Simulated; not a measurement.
# Calculated records

```xyz
7
Lattice="3.984 0.000 0.000 -1.992 3.450 0.000 0.000 0.000 52.463" Properties=species:S:1:pos:R:3 subject="The stack of In2Se2 under 1T-BiSeCl, shifted by a third of the diagonal between two gates" method="plane-wave DFT, PBEsol-D3(BJ), built-in PAW (and 1 further level or step)" program="unnamed code" settings_of_one_run="cutoff 420 eV, 30×30×1 k-mesh, Fermi-Dirac occupations, smearing width 0.05 eV, 2 layers, stack of In2Se2 under 1T-BiSeCl, shifted by a third of the diagonal, gates two, alike, added electrons 0, PAW set soft 2, distance from the layer to a gate 5 Å" cost="11 runs, 42 min in all on 4 threads of Arm Neoverse V2, shared host (the runs of this entry)" notes="The program’s warnings: xc potential rough in thin density. Spin-orbit coupling is left out, which matters for the bands of elements this heavy." gap_with_uncharged_gates="0.963 eV" gate_voltage_at_6x1e13_holes_per_cm2="-2.84 V" gate_voltage_at_11x1e13_electrons_per_cm2="+5.08 V" total_capacitance_near_9x1e13_electrons_per_cm2="4.32 µF/cm²"
Se    0.000    2.300   20.550
In    0.000    0.000   21.831
In    0.000    0.000   24.584
Se    0.000    2.300   25.858
Cl    0.000    0.000   28.574
Bi    0.000    2.300   30.300
Se    1.992    1.150   31.913
```

[Logs are printed without paths, hosts, clocks, repeated set-up lines and the standing remarks that a program may print on its own settings, such as how far it seeks lower states.]

[Hosts, paths, dates, database ids (printed as entryN), source tags and the programs' standing remarks are cut or masked in the printed files.]

[Maps of the electrostatic potential energy from the program leave out the sawtooth potential of an applied field or a dipole correction, so their vacuum need not be flat; planar profiles and work functions include it.]
